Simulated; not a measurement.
# Se (171 atoms): melt and quench, part 2 of 6

What local order forms when Se (171 atoms) is quenched by DFT dynamics?

Kohn-Sham DFT, PBE+D3(BJ), PAW (set soft_2, large core), plane waves.

The cell: 171 Se. Sampling is at Γ alone, for a cell whose shortest periodic width is 17 Å.

So far. Step 3 (Melting at 1600 K): Over the second half of 390 fs the temperature averages 1705 K, falling from about 1871 to 1610 K (means over the first and last quarter of that half). The atoms reach a mean square displacement of 2.0 Å² at the end; the farthest move is 3.11 Å. By the end of the lags followed (0.20 ps), the atoms have a mean square displacement of 0.88 Å², too little over such short lags to show that the memory of the start is lost.

## 4. Liquid at 1200 K

The hot cell is sampled with a Nosé–Hoover thermostat, which disturbs diffusion little, and with stress on.

Input file input.yaml:

```yaml
crystal:
  lattice:
    - [17.3426, 0.0, 0.0]
    - [0.0, 17.3426, 0.0]
    - [0.0, 0.0, 17.3426]
  atoms:
    - { symbol: Se, position: [0.05656, 0.66773, 0.2946] }
    - { symbol: Se, position: [0.0522, 0.48892, 0.3247] }
    - { symbol: Se, position: [0.38826, 0.41056, 0.49608] }
    - { symbol: Se, position: [0.77772, 0.73324, 0.88653] }
    - { symbol: Se, position: [0.58184, 0.76956, 0.33081] }
    - { symbol: Se, position: [0.36898, 0.93061, 0.00969] }
    - { symbol: Se, position: [0.92402, 0.27966, 0.80422] }
    - { symbol: Se, position: [0.99178, 0.95765, 0.66163] }
    - { symbol: Se, position: [0.30621, 0.42798, 0.38733] }
    - { symbol: Se, position: [0.72507, 0.70916, 0.02366] }
    - { symbol: Se, position: [0.89966, 0.74744, 0.76779] }
    - { symbol: Se, position: [0.85361, 0.53399, 0.1777] }
    - { symbol: Se, position: [0.77158, 0.30172, 0.32809] }
    - { symbol: Se, position: [0.68424, 0.09918, 0.17378] }
    - { symbol: Se, position: [0.25206, 0.4356, 0.06936] }
    - { symbol: Se, position: [0.48294, 0.53106, 0.3303] }
    - { symbol: Se, position: [0.81478, 0.96951, 0.79543] }
    - { symbol: Se, position: [0.5646, 0.25669, 0.18401] }
    - { symbol: Se, position: [0.59179, 0.33532, 0.34966] }
    - { symbol: Se, position: [0.96123, 0.47755, 0.976] }
    - { symbol: Se, position: [0.46861, 0.16914, 0.0282] }
    - { symbol: Se, position: [0.89577, 0.15386, 0.11654] }
    - { symbol: Se, position: [0.22851, 0.78754, 0.66417] }
    - { symbol: Se, position: [0.26091, 0.15107, 0.21264] }
    - { symbol: Se, position: [0.15698, 0.59688, 0.49589] }
    - { symbol: Se, position: [0.72759, 0.36199, 0.58274] }
    - { symbol: Se, position: [0.69982, 0.5709, 0.66104] }
    - { symbol: Se, position: [0.5352, 0.8493, 0.75822] }
    - { symbol: Se, position: [0.09532, 0.9213, 0.51606] }
    - { symbol: Se, position: [0.62703, 0.29028, 0.65523] }
    - { symbol: Se, position: [0.40409, 0.7688, 0.30975] }
    - { symbol: Se, position: [0.77245, 0.1343, 0.5687] }
    [... 133 atom lines left out ...]
    - { symbol: Se, position: [0.97828, 0.16565, 0.81225] }
    - { symbol: Se, position: [0.18386, 0.09681, 0.71046] }
    - { symbol: Se, position: [0.23656, 0.88462, 0.55555] }
    - { symbol: Se, position: [0.06796, 0.64894, 0.04721] }
    - { symbol: Se, position: [0.33052, 0.39075, 0.84427] }
    - { symbol: Se, position: [0.53738, 0.45728, 0.61504] }
kpoints:
  mp_grid: { grid: [1, 1, 1] }
hamiltonian:
  xc: pbe
  pseudopotentials: { kind: paw, core: large }
  dispersion: d3bj
scf:
  occupations: { method: fermi_dirac, width: 0.103 }
output:
  forces: true
  stress: true
md:
  timestep: 3
  n_steps: 180
  ensemble: nvt_nose_hoover
  temperature: 1200
  initial_velocities: maxwell_boltzmann
  seed: 9505
```

Started as:

```sh
> dft run input.yaml --threads 32 --pin off --max-ram 92160MiB --backend cuda --events-out ev --progress --plain --runs-dir out --max-vram 78GiB
```

Numbers of over 12 decimals in the logs are rounded to 6 here.

What it wrote:

```text
[...]
Warning: output.stress: scf.convergence.dr2_threshold = 1e-7 eV (the SCF's general default) is looser than the 1.08e-8 eV advised for a printed stress (1e-10 eV for each atom of the cell: 171, of which 108 are counted). What an SCF threshold leaves in a stress goes as its square root, and in the free energy as the threshold itself, and one threshold admits the most on a small cell: [...]
[...]
Crystal: 171 atoms, lattice volume = 5216.061 Å³
Basis set: ecut = 420 eV, 101673 PW (Γ), exchange–correlation on 240×240×240 points (8 copies of the dense FFT grid, shifted against one another)
Bands: 685, of which v1, the nominal top of the filled ones, is band 513 counted from 1 (512 counted from 0)
Symmetry: 1 space group operations
k-points: 1
[...]
SCF iter   1: F=—  HF=-440862.192251 eV  |F-HF|=—  |Δ(HF+E_count)|=         —  Δρ=2.29e-2  dr2=4.58e1  ethr=3.10e-3  ⟨swp⟩=7.0  Hψ=3871  notcnv=0  defer=16
[...]
SCF iter   2: F=—  HF=-440855.727160 eV  |F-HF|=—  |Δ(HF+E_count)|=    6.47e0  Δρ=7.68e-3  dr2=6.95e0  ethr=3.10e-3  ⟨swp⟩=4.0  Hψ=1469  notcnv=0  defer=28
[...]
SCF iter  11: F=-440854.662555 eV  HF=-440854.662555 eV  |F-HF|=1.62e-8  |Δ(HF+E_count)|=   2.65e-8  Δρ=4.22e-7  dr2=2.28e-8  ethr=9.75e-12  ⟨swp⟩=5.0  Hψ=2237  notcnv=0
SCF 1 converged in 11 iterations: F = -440854.662555 eV  dr2 = 2.28e-8
[...]
md step     0: t =     0.00 fs  T =  1200.0 K  F+E_penalty+E_count = -440854.66255529 eV  E_kin = 26.369040 eV  conserved = -440828.29351551 eV  P_inst = 0.4859 GPa  (11 SCF iters)
[... from here on, the SCF cycles and remarks between the steps are left out ...]
md step    16: t =    48.00 fs  T =  1380.3 K  F+E_penalty+E_count = -440858.84713203 eV  E_kin = 30.330850 eV  conserved = -440828.30499214 eV  P_inst = 0.3659 GPa  (4 SCF iters)
md step    34: t =   102.00 fs  T =  1294.8 K  F+E_penalty+E_count = -440859.47442701 eV  E_kin = 28.451543 eV  conserved = -440828.30037322 eV  P_inst = 0.7565 GPa  (4 SCF iters)
md step    52: t =   156.00 fs  T =  1319.4 K  F+E_penalty+E_count = -440862.73806421 eV  E_kin = 28.993070 eV  conserved = -440828.30557619 eV  P_inst = 0.7438 GPa  (4 SCF iters)
md step    70: t =   210.00 fs  T =  1353.0 K  F+E_penalty+E_count = -440865.34172323 eV  E_kin = 29.731660 eV  conserved = -440828.31041697 eV  P_inst = 0.2772 GPa  (8 SCF iters)
md step    88: t =   264.00 fs  T =  1276.6 K  F+E_penalty+E_count = -440865.83885262 eV  E_kin = 28.053076 eV  conserved = -440828.30920718 eV  P_inst = 0.3749 GPa  (3 SCF iters)
md step   106: t =   318.00 fs  T =  1139.4 K  F+E_penalty+E_count = -440864.63291432 eV  E_kin = 25.038459 eV  conserved = -440828.31102471 eV  P_inst = 0.5488 GPa  (4 SCF iters)
md step   124: t =   372.00 fs  T =  1127.5 K  F+E_penalty+E_count = -440864.95179131 eV  E_kin = 24.776655 eV  conserved = -440828.30854902 eV  P_inst = 0.1860 GPa  (4 SCF iters)
md step   142: t =   426.00 fs  T =  1202.4 K  F+E_penalty+E_count = -440866.34002705 eV  E_kin = 26.421881 eV  conserved = -440828.30972188 eV  P_inst = 0.3745 GPa  (4 SCF iters)
md step   156: t =   468.00 fs  T =  1226.7 K  F+E_penalty+E_count = -440866.58453258 eV  E_kin = 26.954871 eV  conserved = -440828.31069962 eV  P_inst = 0.5298 GPa  (4 SCF iters)
md step   158: t =   474.00 fs  T =  1237.3 K  F+E_penalty+E_count = -440866.78037525 eV  E_kin = 27.189104 eV  conserved = -440828.30817840 eV  P_inst = 0.4633 GPa  (3 SCF iters)
md step   160: t =   480.00 fs  T =  1253.9 K  F+E_penalty+E_count = -440867.11569950 eV  E_kin = 27.553768 eV  conserved = -440828.31015679 eV  P_inst = 0.3889 GPa  (8 SCF iters)
md step   162: t =   486.00 fs  T =  1269.9 K  F+E_penalty+E_count = -440867.44783439 eV  E_kin = 27.905322 eV  conserved = -440828.31462255 eV  P_inst = 0.3283 GPa  (4 SCF iters)
md step   164: t =   492.00 fs  T =  1272.9 K  F+E_penalty+E_count = -440867.50251395 eV  E_kin = 27.971350 eV  conserved = -440828.31662108 eV  P_inst = 0.3067 GPa  (4 SCF iters)
md step   166: t =   498.00 fs  T =  1257.0 K  F+E_penalty+E_count = -440867.14943701 eV  E_kin = 27.622196 eV  conserved = -440828.31444413 eV  P_inst = 0.3343 GPa  (3 SCF iters)
md step   168: t =   504.00 fs  T =  1227.7 K  F+E_penalty+E_count = -440866.50849494 eV  E_kin = 26.978005 eV  conserved = -440828.31012524 eV  P_inst = 0.3988 GPa  (4 SCF iters)
md step   170: t =   510.00 fs  T =  1196.6 K  F+E_penalty+E_count = -440865.83319265 eV  E_kin = 26.293440 eV  conserved = -440828.30710797 eV  P_inst = 0.4740 GPa  (9 SCF iters)
md step   172: t =   516.00 fs  T =  1172.5 K  F+E_penalty+E_count = -440865.31670296 eV  E_kin = 25.765462 eV  conserved = -440828.30640370 eV  P_inst = 0.5351 GPa  (4 SCF iters)
md step   174: t =   522.00 fs  T =  1158.5 K  F+E_penalty+E_count = -440865.01742588 eV  E_kin = 25.456601 eV  conserved = -440828.30752369 eV  P_inst = 0.5670 GPa  (4 SCF iters)
md step   176: t =   528.00 fs  T =  1151.9 K  F+E_penalty+E_count = -440864.87731560 eV  E_kin = 25.311434 eV  conserved = -440828.31010984 eV  P_inst = 0.5663 GPa  (4 SCF iters)
md step   178: t =   534.00 fs  T =  1146.6 K  F+E_penalty+E_count = -440864.75853905 eV  E_kin = 25.195639 eV  conserved = -440828.31200944 eV  P_inst = 0.5375 GPa  (3 SCF iters)
md step   179: t =   537.00 fs  T =  1143.0 K  F+E_penalty+E_count = -440864.67251004 eV  E_kin = 25.115624 eV  conserved = -440828.31156295 eV  P_inst = 0.5141 GPa  (4 SCF iters)
md step   180: t =   540.00 fs  T =  1138.9 K  F+E_penalty+E_count = -440864.57456162 eV  E_kin = 25.027235 eV  conserved = -440828.30989497 eV  P_inst = 0.4845 GPa  (9 SCF iters)
SCF converged after 9 iterations
Free energy (F): -440864.574562 eV
[...]
Internal energy: -440861.059903 eV  (E = F + TS)
E sigma→0 (E₀):  -440862.817232 eV
Entropy (-TS):   -3.514659 eV (-20.554 meV/atom)
Fermi energy:    3.882295 eV
[...]
--- Forces (eV/Å), atoms counted from 1 ---
[... 171 lines of forces left out ...]
  max |Σ_I F_I| component: 1.35e-5 eV/Å
--- Stress (GPa, compression-positive) ---
       -0.156900       0.221505       0.014229
        0.221505       0.017175      -0.173136
        0.014229      -0.173136       0.046635
  P = ⅓ Tr σ = -0.0310 GPa (-0.310 kbar)
--- MD trajectory: 180 steps, t = 0.0 → 540.0 fs ---
[...]
conserved energy: peak-to-peak 2.546e-2 eV (1.489e-4 eV/atom) over 540.0 fs
```

Elapsed: 4.8 min, on 1 × NVIDIA GB200 with 32 threads of Arm Neoverse V2, shared host; peak memory 1.8 GiB.

That memory is the host's.

The program notes that the SCF threshold is loose for the stress.

The trajectory, sampled:

```
time (fs)  T (K)  potential (meV/atom)  conserved (meV/atom)
      0.0   1200                   0.0                  0.00
     36.0   1362                 -21.2                 -0.09
     72.0   1390                 -30.2                 -0.08
    108.0   1283                 -28.8                 -0.03
    144.0   1319                 -44.4                 -0.08
    180.0   1317                 -51.6                 -0.05
    216.0   1329                 -60.7                 -0.08
    252.0   1271                 -61.8                 -0.08
    288.0   1197                 -60.6                 -0.09
    324.0   1139                 -58.9                 -0.11
    360.0   1097                 -56.1                 -0.09
    396.0   1181                 -66.7                 -0.10
    432.0   1213                 -69.4                 -0.11
    468.0   1227                 -69.7                 -0.10
    504.0   1228                 -69.3                 -0.10
    540.0   1139                 -58.0                 -0.10
```

Mean square displacement from the first frame to the last: Se 3.4 Å².

Table of mean square displacement, Se by time lag:

```csv
time lag (fs),"mean square displacement, Se (Å²)"
3,3.5e-4
12,0.00562
24,0.0222
36,0.0487
45,0.0743
57,0.115
69,0.162
78,0.200
90,0.255
102,0.313
114,0.374
123,0.422
135,0.489
147,0.558
156,0.612
168,0.686
180,0.762
192,0.840
201,0.899
213,0.979
225,1.06
234,1.12
246,1.21
258,1.29
270,1.37
```

Over the second half of 540 fs the temperature averages 1179 K with swings of 52 K r.m.s. The conserved energy stays within 0.15 meV/atom, peak to peak. The atoms reach a mean square displacement of 3.4 Å² at the end; the farthest move is 4.94 Å. By the end of the lags followed (0.27 ps), the atoms have a mean square displacement of 1.4 Å², too little over such short lags to show that the memory of the start is lost. The potential energy still drifts by -8 meV/atom between the last two quarters, so the cell isn't at equilibrium and its averages are those of a relaxing fluid. The run spans 0.54 ps, too short for its means to be equilibrium values.

## 5. Local order late in the run

The g(r) is a mean over the second half.

Density 4.30 g/cm³, 30.50 Å³ an atom.

Mean of 14 frames. Pair distribution function in bins of 0.2 Å:

```csv
r (Å),total
2.00,0.02
2.20,0.71
2.40,1.67
2.60,1.15
2.80,0.97
3.00,0.79
3.20,0.82
3.40,0.96
3.60,1.06
3.80,1.17
4.00,1.10
4.20,1.08
4.40,0.97
4.60,0.93
4.80,0.94
5.00,1.02
5.20,1.06
5.40,1.04
5.60,1.02
5.80,1.05
6.00,1.01
6.20,0.96
6.40,0.96
6.60,0.97
6.80,1.00
7.00,1.02
7.20,1.00
7.40,1.01
```

The first peak of g(r) lies near 2.4 Å.

[end of part 2 of 6]

[Logs are printed without paths, hosts, clocks, repeated set-up lines and the standing remarks that a program may print on its own settings, such as how far it seeks lower states.]

[Hosts, paths, dates, database ids (printed as entryN), source tags and the programs' standing remarks are cut or masked in the printed files.]
